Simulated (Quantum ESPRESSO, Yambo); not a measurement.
# Quasiparticle gap of Ti2CO2 (MXene monolayer) in Yambo, part 2 of 2

Aim: the G0W0 gap of Ti2CO2 (MXene monolayer) on PBE, step by step.

Quantum ESPRESSO 7.5 and Yambo 5.3.0; PBE and many-body steps on it, plane waves. Known limits of the many-body steps: not at the basis limit.

So far. Step 2 (Ground state): The gap is indirect, with the least direct gap 0.31 eV higher. Step 3 (Empty states on the mesh, 9×9×1 mesh, 60 bands): On this mesh the gap is 0.360 eV.

**5. Screening and self-energy, 9×9×1 mesh, 60 bands, screening to 88.4 eV**

G0W0 replaces the xc potential by the self-energy, built once from these orbitals. Only a window of levels is corrected, while the sums run over the empty bands that the input names.

This step: G0W0 on PBE, plane waves, norm-conserving pseudopotentials.

Input file gw1.in:

```
HF_and_locXC
gw0
dyson
ppa
em1d
rim_cut
rim_w
RandQpts= 3000000
RandGvec= 100 RL
CUTGeo= "slab z"
RandGvecW= 9 RL
EXXRLvcs= 76 Ry
VXCRLvcs= 304 Ry
Chimod= "HARTREE"
% BndsRnXp
 1 | 60 |
%
NGsBlkXp= 6.5 Ry
% LongDrXp
 1 | 1 | 0 |
%
% GbndRnge
 1 | 60 |
%
DysSolver= "n"
ExtendOut
PPAPntXp= 27.21138 eV
% QPkrange
 1 | 1 | 19 | 22 |
 5 | 5 | 19 | 22 |
%
```

Launch:

```bash
> OMP_NUM_THREADS=2 mpirun -n 2 yambo -F gw1.in -J gw1 -C gw1 > gw1.log
```

The log of the run:

```text
 Yambo, version 5.3.0

 [02] CORE Variables Setup
 =========================

  [... cell, symmetries and grids as in the set-up ...]

  [02.05] Energies & Occupations
  ==============================

  [X] === General ===
  [X] Electronic Temperature                        :  0.000000  0.000000 [eV K]
  [X] Bosonic    Temperature                        :  0.000000  0.000000 [eV K]
  [X] Finite Temperature mode                       : no
  [X] El. density                                   :  0.27965E+24 [cm-3]
  [X] Fermi Level                                   :  0.788699 [eV]

  [X] === Gaps and Widths ===
  [X] Conduction Band Min                           :  0.360008 [eV]
  [X] Valence Band Max                              :  0.000000 [eV]
  [X] Filled Bands                                  :  20
  [X] Empty Bands                                   :   21   60
  [X] Direct Gap                                    :  0.649982 [eV]
  [X] Direct Gap localized at k                     :  1
  [X] Indirect Gap                                  :  0.360008 [eV]
  [X] Indirect Gap between kpts                     :   1   5
  [X] Last valence band width                       :  2.814652 [eV]
  [X] 1st conduction band width                     :  0.789686 [eV]

 [03] Transferred momenta grid and indexing
 ==========================================

 IBZ Q-points                                      :  12
 BZ  Q-points                                      :   81

 K/Q-points units:
 rlu = crystal or reduced units; cc = cartesian coordinates; iku = interal k-units

 Q [ 1]         [rlu]:  0.000000  0.000000  0.000000
 Q [ 2]         [rlu]:  0.36826E-17  0.11111       0.0000
 Q [ 3]         [rlu]:  0.73651E-17  0.22222       0.0000
 Q [ 4]         [rlu]:  0.11048E-16  0.33333       0.0000
 Q [ 5]         [rlu]:  0.14730E-16  0.44444       0.0000
 Q [ 6]         [rlu]:  0.111111  0.111111  0.000000
 Q [ 7]         [rlu]:  0.111111  0.222222  0.000000
 Q [ 8]         [rlu]:  0.111111  0.333333  0.000000
 Q [ 9]         [rlu]:  0.111111  0.444444  0.000000
 Q [10]         [rlu]:  0.222222  0.222222  0.000000
 Q [11]         [rlu]:  0.222222  0.333333  0.000000
 Q [12]         [rlu]:  0.333333  0.333333  0.000000

 [04] Coloumb potential Random Integration (RIM)
 ===============================================

 Performing RIM of v_slab

  [04.01] RIM initialization
  ==========================

  * Diagonal components only detected *

  8 x (sBL volume)        :  0.025381 [a.u.]
  sBZ random points       :  3000000
  Points outside the sBZ  :  24000829
  RL volume               :  0.256982 [a.u.]
  Integrated volume       :  0.256974 [a.u.]

  [04.02] RIM integrals
  =====================

  Gamma point sphere radius             :  0.033067 [a.u.]
  Points outside the sphere             :  2398884
  [Int_sBZ(q=0) 1/q^2]*(Vol_sBZ)^(-1/3) =:  7.501542
                                 should be <:  7.795600

  Summary of Coulomb integrals for non-metallic bands |Q|[au] RIM/Bare

  Q [1] 0.100000E-4 0.962279 * Q [2] 0.140828 1.004011
  Q [6] 0.243922 1.026489 * Q [3] 0.281656 1.024679
  Q [7] 0.372596 1.018030 * Q [4] 0.422485 1.014750
  Q [10] 0.487843 1.011456 * Q [8] 0.507763 1.010616
  Q [5] 0.563313 1.008681 * Q [11] 0.613856 1.007353
  Q [9] 0.645356 1.006645 * Q [12] 0.731765 1.005179
  Non-periodic chartesian directions : none
  Optical renormalization            :  34.01507 [au]
  Polarizability dimension           : length

 [05] Coloumb potential CutOffslab
 =================================

 Cut directionsZ
 Slab Cutoff:Z
 Symmetry test passed : yes

 [06] Dipoles
 ============

  [06.01] Setup: observables and procedures
  =========================================

  [WARNING] [x,Vnl] slows the Dipoles computation. To neglect it rename the ns.kb_pp file

 [07] Dynamic Dielectric Matrix (PPA)
 ====================================

 [WR./gw1//ndb.pp]---------------------------------------------------------------
  Brillouin Zone Q/K grids (IBZ/BZ)                :   12   81   12   81
  RL vectors                                       :  13559 [WF]
  Coulomb cutoff potential                         : slab z
  Electronic Temperature                           :  0.000000 [K]
  Bosonic    Temperature                           :  0.000000 [K]
  PPA    diel. fun.  energies                      : Perdew, Burke & Ernzerhof(X)+Perdew, Burke & Ernzerhof(C)
  wavefunctions                                    : Perdew, Burke & Ernzerhof(X)+Perdew, Burke & Ernzerhof(C)
  Global Gauge                                     : length
  X matrix size                                    :  243
  X band range                                     :    1   60
  X e/h energy range                               : -1.000000 -1.000000 [eV]
  X Time ordering                                  : R
  X Hxc Kernel                                     : HARTREE
  X Drude frequency                                :  0.000000  0.000000
  X poles                                          :  100.0000 [o/o]
  RL vectors in the sum                            :  13559
  [r,Vnl] included                                 : yes
  Field direction                                  :  0.707107E-5  0.707107E-5   0.00000
  BZ energy Double Grid                            : no
  BZ energy DbGd points                            : 0
  BZ Q point size factor                           : -1.000000
  X Optical Averaged directions                    : none

 [08] Local Exchange-Correlation + Non-Local Fock
 ================================================

 [VXC] Plane waves :   86337
 [EXS] Plane waves :  10745

 QP @ state[ 1 ] K range:  1  1
 QP @ state[ 1 ] b range:  19  22
 QP @ state[ 2 ] K range:   5   5
 QP @ state[ 2 ] b range:  19  22

 [xc] Functional : Perdew, Burke & Ernzerhof(X)+Perdew, Burke & Ernzerhof(C)
 [xc] LIBXC used to calculate xc functional
  PP Number of Atomic Species                      :  3
  NLCC RL compoments                               :   86337
  PP Number of Atomic Species                      :  3
  NLCC RL compoments                               :   86337

 [xc] E_xc :  -23.30782 [Ha]
      E_xc :  -46.61564 [Ry]

  Local XC kind (lXC) : Perdew, Burke & Ernzerhof(X)+Perdew, Burke & Ernzerhof(C)
  Non-Local XC kind (nlXC) : Hartree-Fock

  Corrections @ K [1] :  [eV]
 <19|nlXC|19> = -18.33299  0.35964E-18 <19|lXC|19> = -17.47701  0.18882E-15
 <20|nlXC|20> = -18.33304 -0.69955E-17 <20|lXC|20> = -17.47715  0.000000
 <21|nlXC|21> = -12.84341 -0.23557E-17 <21|lXC|21> = -19.73094  0.000000
 <22|nlXC|22> = -12.84353 -0.22136E-17 <22|lXC|22> = -19.73113  0.37763E-15

  Corrections @ K [5] :  [eV]
 <19|nlXC|19> = -19.71478  0.82411E-17 <19|lXC|19> = -16.93799 -0.23602E-16
 <20|nlXC|20> = -18.40312  0.24717E-17 <20|lXC|20> = -16.60675  0.14161E-15
 <21|nlXC|21> = -13.15491 -0.20964E-17 <21|lXC|21> = -18.77194  0.47204E-16
 <22|nlXC|22> = -12.24529 -0.97360E-18 <22|lXC|22> = -20.26077 -0.47204E-16

 [09] Dyson equation: Newton solver
 ==================================

  [09.01] RIM-W interpolation
  ===========================

  [WARNING] RIM-W works only for 2D semiconductors with slab cutoff
  Found compatible q grid: 2D
  q_min[ 1 ]:  0.11111      0.20203E-11   0.0000     [rlu]
   0.111111  0.055556  0.000000 [iku]
  q_min[ 2 ]:  0.48908E-11  0.11111       0.0000     [rlu]
   0.48908E-11  0.11111       0.0000     [iku]
  G-vectors :   9
  G-vectors loaded:   63
  Number of interpolated frequencies:  2

  Evaluating coefficients q = 0
  Evaluating coefficients q = 0

  [09.02] RIM-W integrals
  =======================

  8 x (sBL volume)        :  0.025381 [a.u.]
  sBZ random points       :  3000000
  Points outside the sBZ  :  24000829
  RL volume               :  0.256982 [a.u.]
  Integrated volume       :  0.256974 [a.u.]

  [09.03] RIM integrals
  =====================

  Comparison between head Wc = W - v averages: < Wc > [au] RIM-W/RIM

   < -Wc [Q = 1] > 0.372587E-1 0.112815E-3 * < -Wc [Q = 2] > 0.004741 0.004602
   < -Wc [Q = 3] > 0.894711E-3 0.877954E-3 * < -Wc [Q = 4] > 0.316677E-3 0.313721E-3
   < -Wc [Q = 5] > 0.148213E-3 0.147407E-3 * < -Wc [Q = 6] > 0.001287 0.001257
   < -Wc [Q = 7] > 0.438821E-3 0.433993E-3 * < -Wc [Q = 8] > 0.195700E-3 0.194550E-3
   < -Wc [Q = 9] > 0.102151E-3 0.101728E-3 * < -Wc [Q = 10] > 0.217756E-3 0.216425E-3
   < -Wc [Q = 11] > 0.117283E-3 0.116812E-3 * < -Wc [Q = 12] > 0.712397E-4 0.709949E-4

  Comparison between head Wc = W - v averages: < Wc > [au] RIM-W/RIM

   < -Wc [G = 1,G`=0] > 0.372587E-1 0.112815E-3 * < -Wc [G = 2,G`=0] >-0.001771 0.000000
   < -Wc [G = 3,G`=0] >-0.001771 0.000000 * < -Wc [G = 4,G`=0] > 0.253001E-4  0.00000
   < -Wc [G = 5,G`=0] > 0.252955E-4  0.00000 * < -Wc [G = 6,G`=0] > 0.109919E-3  0.00000
   < -Wc [G = 7,G`=0] > 0.109922E-3  0.00000 * < -Wc [G = 8,G`=0] >-0.230878E-4  0.00000
   < -Wc [G = 9,G`=0] >-0.230872E-4  0.00000

 [10] G0W0 (W PPA)
 =================

 [  GW  ] Bands range     :    1   60
 [GW/PPA] G damping       :  0.100000 [eV]

 QP @ state[ 1 ] K range:  1  1
 QP @ state[ 1 ] b range:  19  22
 QP @ state[ 2 ] K range:   5   5
 QP @ state[ 2 ] b range:  19  22

  Sc/G bands                                       :    1   60
  Sc/G damping                                     :  0.100000 ev
  Sc bands terminator                              : no
  Sx RL components                                 :  10745

  QP @ state[ 1 ] K range                          :  1  1
  QP @ state[ 1 ] b range                          :  19  22
  QP @ state[ 2 ] K range                          :   5   5
  QP @ state[ 2 ] b range                          :  19  22
  GF energies kind                                 : Perdew, Burke & Ernzerhof(X)+Perdew, Burke & Ernzerhof(C)
  GF WF`s kind                                     : Perdew, Burke & Ernzerhof(X)+Perdew, Burke & Ernzerhof(C)
  Xs energies kind                                 : Perdew, Burke & Ernzerhof(X)+Perdew, Burke & Ernzerhof(C)
  Xs WF`s kind                                     : Perdew, Burke & Ernzerhof(X)+Perdew, Burke & Ernzerhof(C)

 [14] Game Over & Game summary
```

Numbers from this step:

```
G0W0 gap on the points computed              : 1.032 eV
starting gap on the mesh                     : 0.3600 eV
k of the valence top                         : 0, 0, 0
k of the conduction bottom                   : 0, 0.4444, 0
least direct G0W0 gap on the computed points : 1.515 eV
Z at the valence top                         : 0.7113
Z at the conduction bottom                   : 0.6966
```

The gap on the mesh goes from 0.36 eV to 1.03 eV, a correction of +0.67 eV.

Limits: finite bands, cutoff and mesh. v1 is the top filled band, c1 the lowest empty one. Levels before and after the correction, in eV, zero at the valence-band top of each column:

```
           conduction bottom  valence top
Kohn-Sham               0.36         0.00
     G0W0               1.03         0.00
```

|  | level | energy (eV) |
| --- | --- | --- |
| Kohn-Sham | Γ v2-v1 | 0.000 |
| Kohn-Sham | Γ c1-c2 | 0.650 |
| Kohn-Sham | (0 0.444 0) v2 | -1.884 |
| Kohn-Sham | (0 0.444 0) v1 | -1.547 |
| Kohn-Sham | (0 0.444 0) c1 | 0.360 |
| Kohn-Sham | (0 0.444 0) c2 | 1.615 |
| G0W0 | Γ v2-v1 | 0.000 |
| G0W0 | Γ c1-c2 | 1.515 |
| G0W0 | (0 0.444 0) v2 | -2.189 |
| G0W0 | (0 0.444 0) v1 | -1.710 |
| G0W0 | (0 0.444 0) c1 | 1.032 |
| G0W0 | (0 0.444 0) c2 | 2.530 |

**6. Where the time went**

Times are wall times on the hardware named with each run, good to a factor of about two.

```csv
step,time,memory (GiB)
ground state,41 s,0.53
empty states on the mesh,14 s,0.53
```

**7. Results**

```yaml
pbe_gap: 0.34 eV, indirect
g0w0_gap_on_the_mesh: 1.03 eV
gw_settings: 9×9×1 mesh, 60 bands, screening to 88.4 eV, Godby-Needs plasmon pole
known_limits: not at the basis limit
```

In words: G0W0 moves the gap on the mesh from 0.36 eV to 1.03 eV (+0.67 eV), with Z of 0.71 and 0.70 at the edges. Only 2 of the mesh's irreducible points were corrected, so a valley elsewhere could overtake. The dearest step here is «screening and self-energy». Bands and cutoff are finite, so the gap is not at the basis limit. The miss can reach some tenths of an eV and take either sign; the mesh is an error of its own. In the G0W0 run levels were corrected at 2 k points alone, so a gap called «on the mesh» is the least over those, and an edge elsewhere would be missed.

[Paths, hosts, dates, memory and timing lines, banners, echoed tables and standing remarks are left out of the program output.]

[Logs are printed without paths, hosts, clocks, repeated set-up lines and the standing remarks that a program may print on its own settings, such as how far it seeks lower states.]

[Runs of the session that timed out or met a known fault of the program may be left out.]

[Hosts, paths, dates, database ids (printed as entryN), source tags and the programs' standing remarks are cut or masked in the printed files.]
